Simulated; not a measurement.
## SnC (honeycomb multilayer): the gap up the ladder of methods

What gap does each level of theory give for SnC (honeycomb multilayer), and in what time?

Main program and level: unnamed code; density functionals, hybrids and G0W0, plane waves, PAW.

**1. Set-up**

The cell holds 4 atoms: 2 Sn and 2 C. Cell: a = 3.686 Å, b = 3.686 Å, c = 28.100 Å, α = 90.0°, β = 90.0°, γ = 120.0°. Regions: layer 1 (SnC-hc), 2 atoms (1 Sn and 1 C); layer 2 (SnC-hc), 2 atoms (1 Sn and 1 C). Vacuum lies along c.

The structure was relaxed with PBEsol-D3(BJ). The runs that relaxed it are not among those shown. The Coulomb interaction is cut off across the vacuum.

The logs state that the PAW files were generated under PBE.

**2. PBEsol on the 6×6×1 mesh**

Levels along a band path and on the mesh show where this functional puts the band edges.

This step: DFT, PBEsol, plane waves, PAW; PAW set soft_1.

input.yaml

```yaml
crystal:
  lattice:
    - [3.6860848955, 0.0, 0.0]
    - [-1.8430424477, 3.19224316, 0.0]
    - [0.0, 0.0, 28.1]
  atoms:
    - { symbol: Sn, position: [0.3333333333, 0.6666666667, 0.4568377378] }
    - { symbol: C, position: [0.6666666667, 0.3333333333, 0.4578987507] }
    - { symbol: Sn, position: [0.6666666667, 0.3333333333, 0.5431622622] }
    - { symbol: C, position: [0.3333333333, 0.6666666667, 0.5421012493] }
  periodic: [true, true, false]
kpoints:
  mp_grid: { grid: [6, 6, 1] }
  band_path:
    path:
      - [0, 0, 0]
      - [0.5, 0, 0]
      - [0.3333333333333, 0.3333333333333, 0]
      - [0, 0, 0]
    npoints: 10
hamiltonian:
  xc: pbesol
  pseudopotentials: { kind: paw, paw: { folder: soft_1 }, xc_functional: pbe }
scf:
  occupations: { method: fermi_dirac, width: 0.02 }
  n_extra_bands: 5
output:
  eigenvalues: true
  write_density: true
  write_potential: true
  elf: true
  volumetric_format: npy
```

On the command line:

```sh
> dft run input.yaml --threads 4 --pin off --max-ram 17510MiB --backend cpu --events-out ev --progress --plain --runs-dir out
```

Numbers of over 12 decimals in the logs are rounded to 6 here.

What it wrote:

```text
scf.n_extra_bands = 5 over 18 filled bands (N_el = 36.0): the run solves 23 bands
Engine: dft, aarch64-unknown-linux-gnu
Pseudopotentials: kind: paw
Pseudopotential: Sn, paw, valence charge 14, recommended cutoff 420 eV (normal), soft_1/Sn.paw
Pseudopotential: C, paw, valence charge 4, recommended cutoff 420 eV (normal), soft_1/C.paw
Functional definition: PBEsol
  exchange = pbesol_x
  correlation = pbesol_c
Crystal: 4 atoms, lattice volume = 330.649 Å³
Basis set: ecut = 420 eV, 6477 PW (Γ)
Bands: 23, of which v1, the nominal top of the filled ones, is band 18 counted from 1 (17 counted from 0)
Symmetry: 12 space group operations
Space group: P-3m1 (ITA 164), of the structure as read, at distance tolerance 6.9e-5 Å
k-points: 7 of 36
Non-local potential: Sn, projectors of the file, l = 0: 2, l = 1: 2, l = 2: 2, l = 3: 1
Non-local potential: C, projectors of the file, l = 0: 2, l = 1: 2, l = 2: 1
PAW form: soft (Blöchl's): semilocal exchange-correlation on the pseudo side does not see the compensation charge
PAW frozen core: Sn, regenerated for the run's functional, and the local potential with it (the file was generated under x = pbe(κ = 0.804, μ = 0.219515), c = pbe(β = 0.066725))
PAW frozen core: C, regenerated for the run's functional, and the local potential with it (the file was generated under x = pbe(κ = 0.804, μ = 0.219515), c = pbe(β = 0.066725))
PAW one-centre angular grid: Sn, 590 points (default); XC on 64 Gauss nodes
PAW one-centre angular grid: C, 110 points (default); XC on 64 Gauss nodes
Initial density: superposition of atomic densities (neutral atoms: chi_scale 0, normalization atom)
Initial wavefunctions: pseudopotential atomic-orbital guess
Functional: x = pbesol(κ = 0.804, μ = 0.123457), c = pbesol(β = 0.046)
SCF iter   1: F=—  HF=-12392.389210 eV  |F-HF|=—  |Δ(HF+E_count)|=         —  Δρ=5.15e-2  dr2=1.58e1  ethr=3.10e-3  ⟨swp⟩=14.3  Hψ=1287  notcnv=0
preconditioner: auto → none  [insulator: Δε(μ)=2.102 eV  Ē_g=17.756 eV  σ=0.020 eV  W_gap=1.00  n_scr=16 (ndim 8)  ℏωp=12.3 eV  f_vac=0.741  D(μ)=0.00/eV (n_scr^D=0)  ε∞_Penn≈1.5]
SCF iter   2: F=—  HF=-12389.834493 eV  |F-HF|=—  |Δ(HF+E_count)|=    2.55e0  Δρ=3.60e-2  dr2=7.36e0  ethr=3.10e-3  ⟨swp⟩=6.4  Hψ=596  notcnv=0  defer=7
SCF iter   3: F=—  HF=-12388.226134 eV  |F-HF|=—  |Δ(HF+E_count)|=    1.61e0  Δρ=8.43e-3  dr2=3.17e-1  ethr=3.10e-3  ⟨swp⟩=4.1  Hψ=488  notcnv=0  defer=5
SCF iter   4: F=—  HF=-12388.156756 eV  |F-HF|=—  |Δ(HF+E_count)|=   6.94e-2  Δρ=4.59e-3  dr2=4.79e-2  ethr=8.82e-4  ⟨swp⟩=5.0  Hψ=429  notcnv=0  defer=5
SCF iter   5: F=—  HF=-12388.153015 eV  |F-HF|=—  |Δ(HF+E_count)|=   3.74e-3  Δρ=7.65e-4  dr2=1.04e-2  ethr=1.33e-4  ⟨swp⟩=4.7  Hψ=355  notcnv=0  defer=5
SCF iter   6: F=—  HF=-12388.150577 eV  |F-HF|=—  |Δ(HF+E_count)|=   2.44e-3  Δρ=1.97e-4  dr2=2.29e-4  ethr=2.89e-5  ⟨swp⟩=4.6  Hψ=348  notcnv=0  defer=5
SCF iter   7: F=—  HF=-12388.150606 eV  |F-HF|=—  |Δ(HF+E_count)|=   2.86e-5  Δρ=7.89e-5  dr2=1.34e-5  ethr=6.37e-7  ⟨swp⟩=3.4  Hψ=362  notcnv=0  defer=5
SCF iter   8: F=—  HF=-12388.150652 eV  |F-HF|=—  |Δ(HF+E_count)|=   4.56e-5  Δρ=3.08e-5  dr2=5.56e-6  ethr=3.73e-8  ⟨swp⟩=3.1  Hψ=352  notcnv=0  defer=5
SCF iter   9: F=—  HF=-12388.150650 eV  |F-HF|=—  |Δ(HF+E_count)|=   1.32e-6  Δρ=9.41e-6  dr2=3.25e-7  ethr=1.54e-8  ⟨swp⟩=3.1  Hψ=300  notcnv=0  defer=5
SCF iter  10: F=-12388.150650 eV  HF=-12388.150650 eV  |F-HF|=2.50e-9  |Δ(HF+E_count)|=   8.05e-8  Δρ=1.10e-6  dr2=3.96e-9  ethr=2.78e-10  ⟨swp⟩=16.4  Hψ=936  notcnv=0
SCF 1 converged in 10 iterations: F = -12388.150650 eV  dr2 = 3.96e-9
[...]
NSCF: frozen V_eff on 31 k-points
WARN: The output density's exchange-correlation potential varies sharply where the density is thin. Do not read a vacuum level from v_tot or v_xc, or from such a field of the output density. On a cell that repeats whose density bears no net charge and no dipole along the vacuum's axis use v_es (v_loc + v_h of the components); under efield.dipole_correction with no amplitude use v_es + v_field, which holds any externa [...]
SCF converged after 10 iterations
Free energy (F): -12388.150650 eV
Harris-Foulkes:  -12388.150650 eV  (|F-HF|=2.50e-9)
Internal energy: -12388.150650 eV  (E = F + TS)
E sigma→0 (E₀):  -12388.150650 eV
Fermi energy:    -3.796430 eV
--- Per-component energies (eV) ---
  E_band       = -658.824732
  E_kinetic    = 506.968477
  E_local      = -57314.991479  (includes V_loc(G=0)·N_el)
  E_nonlocal   = 342.111019
  E_hartree    = 28374.047193
  E_xc         = -340.792144
  E_vxc        = -274.018449  (∫ρ·V_xc dr)
  E_paw        = -8786.956689  (= ΣΔE_a)
  E_vpaw       = -666.986054  (= ΣTr[D̂ρ^β])
  E_aug_tail   = 0.000607  (compensation charges beyond the density's cutoff)
  E_ewald      = 24830.850485
  E_core_change = 0.611880  (= ΣΔE_core)
  E_smearing   = -0.000000  (= −TS)
  E_closure    = 0.000000  (closes the sum)
  Σ components = -12388.150650   (vs F -12388.150650, Δ=0.00e0)
--- Band table (eV; the first three rows and the last of 7) ---
  k-point 0: bands = [... 14 lower, -5.8787, -5.8787, -4.6765, -4.6765, -3.3720, -2.2080, -1.1649 (-1.1650°), -0.3549, ... 1 higher]
  k-point 1: bands = [... 14 lower, -6.6341, -6.4879, -5.1295, -4.7760, -2.0604, -1.5175 (-1.5175°), -1.3713 (-1.3713°), 0.0283, ... 1 higher]
  k-point 2: bands = [... 14 lower, -7.3954, -7.2906, -5.9038, -4.5672, -2.4461, -1.3557, -1.3110, 0.7984, ... 1 higher]
  k-point 6: bands = [... 14 lower, -9.8533, -8.0034, -5.3942, -5.3942, -0.9105, -0.9105, 1.3788, 2.0213, ... 1 higher]
  ° read free of the cell's end (the report's vacuum.weakly_bound_levels)
```

Wall time 3 s (4 threads of Arm Neoverse V1, shared host); peak memory 0.58 GiB; 11 s of CPU time.

The column dr2 measures how far the density is from self-consistency, as an energy; F and HF (Harris–Foulkes) agree once it is small.

Numbers from this step:

```
filled bands                    : 18
gap                             : 0.8428 eV
valence top at                  : k = (0.200, 0.200, 0.000)
conduction bottom at            : Γ
least direct gap                : 1.304 eV
cell height                     : 28.1 Å
thickness between outer atoms   : 2.426 Å
ionisation potential (top face) : 4.215 eV
electron affinity (top face)    : 3.372 eV
```

Over mesh and path the gap is 0.843 eV, from k = (0.200, 0.200, 0.000) to k = Γ. The least direct gap found is 1.304 eV, at k = Γ. On the 6×6×1 mesh alone the same run gives 0.885 eV, so that mesh misses an edge of PBEsol: 0.885 − 0.843 = +0.042 eV. The program's warnings for this run: xc potential rough in thin density.

**3. PBEsol+SOC on the 6×6×1 mesh**

This run has two-component orbitals with spin-orbit coupling.

This step: DFT, PBEsol with spin-orbit coupling, plane waves, PAW; PAW set soft_1.

input.yaml

```yaml
crystal:
  lattice:
    - [3.6860848955, 0.0, 0.0]
    - [-1.8430424477, 3.19224316, 0.0]
    - [0.0, 0.0, 28.1]
  atoms:
    - { symbol: Sn, position: [0.3333333333, 0.6666666667, 0.4568377378] }
    - { symbol: C, position: [0.6666666667, 0.3333333333, 0.4578987507] }
    - { symbol: Sn, position: [0.6666666667, 0.3333333333, 0.5431622622] }
    - { symbol: C, position: [0.3333333333, 0.6666666667, 0.5421012493] }
  periodic: [true, true, false]
kpoints:
  mp_grid: { grid: [6, 6, 1] }
  band_path:
    path:
      - [0.0, 0.0, 0.0]
      - [0.5, 0.0, 0.0]
      - [0.3333333333, 0.3333333333, 0.0]
      - [0.2, 0.2, 0.0]
    npoints: 1
hamiltonian:
  xc: pbesol
  pseudopotentials: { kind: paw_fr, paw: { folder: soft_1 }, xc_functional: pbe }
scf:
  occupations: { method: fermi_dirac, width: 0.02 }
  n_extra_bands: 10
magnetization:
  noncollinear: true
  spin_orbit: true
output:
  eigenvalues: true
```

What it wrote:

```text
[...]
non-collinear run that drives no moment, with spin-orbit: no starting moment large enough to seed its density (crystal.atoms[].spin), no starting occupations that ask for one, no magnetisation constraint and no magnetic field, so the semilocal B_xc is pinned to zero
Crystal: 4 atoms, lattice volume = 330.649 Å³
Basis set: ecut = 420 eV, 6477 PW (Γ)
Bands: 46, of which v1, the nominal top of the filled ones, is band 36 counted from 1 (35 counted from 0)
Symmetry: 12 space group operations + 12 with time reversal
[...]
k-points: 7 of 36
Projection manifold: j_resolved (fully-relativistic pseudo-atomic orbitals)
[...]
SCF iter   1: F=—  HF=-12396.548682 eV  |F-HF|=—  |Δ(HF+E_count)|=         —  Δρ=5.15e-2  dr2=1.57e1  dr2_m=0.00e0 (ungated)  ethr=3.10e-3  |M|=0.00e0 ∫|m|=0.00e0 μB  |m|>n=0.0e0 m-floor=0.0e0 τ_xc=0.0e0  β_m=0.30  ⟨swp⟩=14.4  Hψ=1265  notcnv=0
[...]
site 0: m = (+0.0000, +0.0000, +0.0000) μB, |m| = 0.0000 μB  (R = 0.88 Å)
  site 1: m = (+0.0000, +0.0000, +0.0000) μB, |m| = 0.0000 μB  (R = 0.88 Å)
  site 2: m = (+0.0000, +0.0000, +0.0000) μB, |m| = 0.0000 μB  (R = 0.88 Å)
  site 3: m = (+0.0000, +0.0000, +0.0000) μB, |m| = 0.0000 μB  (R = 0.88 Å)
Free energy (F): -12392.335011 eV
[...]
Internal energy: -12392.335011 eV  (E = F + TS)
E sigma→0 (E₀):  -12392.335011 eV
Fermi energy:    -3.797346 eV
[...]
--- Band table (eV; the first three rows and the last of 7) ---
  k-point 0: bands = [... 32 lower, -4.7299, -4.7299, -4.6446, -4.6446, -3.3707, -3.3707, -2.2100, -2.2100, ... 6 higher]
  k-point 1: bands = [... 32 lower, -5.1459, -5.1459, -4.7734, -4.7734, -2.0632, -2.0632, -1.5371 (-1.5371°), -1.5371 (-1.5371°), ... 6 higher]
  k-point 2: bands = [... 32 lower, -5.9170, -5.9170, -4.5684, -4.5684, -2.4498, -2.4498, -1.3815, -1.3815, ... 6 higher]
  k-point 6: bands = [... 32 lower, -5.4057, -5.4057, -5.3901, -5.3901, -0.9233, -0.9233, -0.9122, -0.9122, ... 6 higher]
  ° read free of the cell's end (the report's vacuum.weakly_bound_levels)
[key lines of the parts left out:]
SCF converged after 9 iterations
Magnetization: |M| = 0.0000 μB,  M = (+0.0000, +0.0000, +0.0000) μB
```

Wall time 12 s (4 threads); peak memory 1.2 GiB; 47 s of CPU time.

This step gave:

```yaml
gap: 0.8473 eV
valence_top_at: k = (0.200, 0.200, 0.000)
conduction_bottom_at: Γ
least_direct_gap: 1.274 eV
cell_height: 28.1 Å
thickness_between_outer_atoms: 2.426 Å
ionisation_potential_top_face: 4.218 eV
electron_affinity_top_face: 3.371 eV
```

Over mesh and listed points the gap is 0.847 eV, from k = (0.200, 0.200, 0.000) to k = Γ. The least direct gap found is 1.274 eV, at k = Γ. On the 6×6×1 mesh alone the same run gives 0.889 eV, so that mesh misses an edge of PBEsol+SOC: 0.889 − 0.847 = +0.042 eV. PBEsol+SOC against PBEsol: 0.847 − 0.843 = +0.004 eV, with the same mesh, set of files (read in its fully relativistic form for the spin-orbit run) and cutoff, and both edges at the same k points. The spin-orbit run sees mesh and listed points alone, so its gap is an upper bound: the coupling can move an edge off these points, and the change over the zone, its sign included where it is small, is not known.

**4. HSE06 on the 6×6×1 mesh**

HSE06 mixes in a quarter of exact exchange at short range.

This step: DFT, HSE06, plane waves, PAW; PAW set soft_1.

input.yaml, as its differences from that of step 3:

```diff
@@ -21,10 +21,7 @@
 hamiltonian:
-  xc: pbesol
-  pseudopotentials: { kind: paw_fr, paw: { folder: soft_1 }, xc_functional: pbe }
+  xc: hse06
+  pseudopotentials: { kind: paw, paw: { folder: soft_1 } }
 scf:
-  occupations: { method: fermi_dirac, width: 0.02 }
-  n_extra_bands: 10
-magnetization:
-  noncollinear: true
-  spin_orbit: true
+  occupations: { method: fixed }
+  n_extra_bands: 5
 output:
```

What it wrote:

```text
[...]
davidson cushion auto → on  (no smearing: the cushion is to keep the highest requested band from converging to the state above it; pin scf.eigensolver.cushion to override)
Crystal: 4 atoms, lattice volume = 330.649 Å³
Basis set: ecut = 420 eV, 6477 PW (Γ)
Bands: 23, of which v1, the nominal top of the filled ones, is band 18 counted from 1 (17 counted from 0)
Symmetry: 12 space group operations
[...]
k-points: 7 of 36
[...]
k-point 0: bands = [... 14 lower, -6.2834, -6.2834, -4.9717, -4.9717, -2.8378, -1.6361, -0.7581, -0.2705, ... 1 higher]
  k-point 1: bands = [... 14 lower, -7.0306, -6.9361, -5.4611, -5.0791, -1.5264, -1.0275, -0.7811, 0.2116, ... 1 higher]
  k-point 2: bands = [... 14 lower, -7.9205, -7.8358, -6.3044, -4.8589, -1.9193, -0.8105, -0.7150, 1.1292, ... 1 higher]
  k-point 6: bands = [... 14 lower, -10.5591, -8.5782, -5.7613, -5.7613, -0.3053, -0.3053, 1.8901, 2.7991, ... 1 higher]
  the weakly bound empty levels are not read free of the cell's end (exact_exchange)
[key lines of the parts left out:]
Free energy (F): -12553.713893 eV
Fermi energy:    -4.552566 eV
```

The job ended after 74 s (4 threads; peak memory 4.3 GiB; 4.6 min of CPU time).

This step gave:

```
gap                             : 1.683 eV
valence top at                  : k = (0.200, 0.200, 0.000)
conduction bottom at            : Γ
least direct gap                : 2.134 eV
ionisation potential (top face) : 4.520 eV
electron affinity (top face)    : 2.838 eV
exact-exchange fraction         : 0.25
```

Over mesh and listed points the gap is 1.683 eV, from k = (0.200, 0.200, 0.000) to k = Γ. The least direct gap found is 2.134 eV, at k = Γ. On the 6×6×1 mesh alone the same run gives 1.715 eV, so that mesh misses an edge of HSE06: 1.715 − 1.683 = +0.032 eV. HSE06 against PBEsol: 1.683 − 0.843 = +0.840 eV, with the same mesh, files and cutoff, and both edges at the same k points.

(Part 1 of 2 ends here.)

[Paths, hosts, dates, memory and timing lines, banners, echoed tables and standing remarks are left out of the program output.]

[Logs are printed without paths, hosts, clocks, repeated set-up lines and the standing remarks that a program may print on its own settings, such as how far it seeks lower states.]

[Runs of the session that timed out or met a known fault of the program may be left out.]

[Cells called generated may have been cut or substituted from an entry of the Crystallography Open Database or the Materials Project.]

[Hosts, paths, dates, database ids (printed as entryN), source tags and the programs' standing remarks are cut or masked in the printed files.]
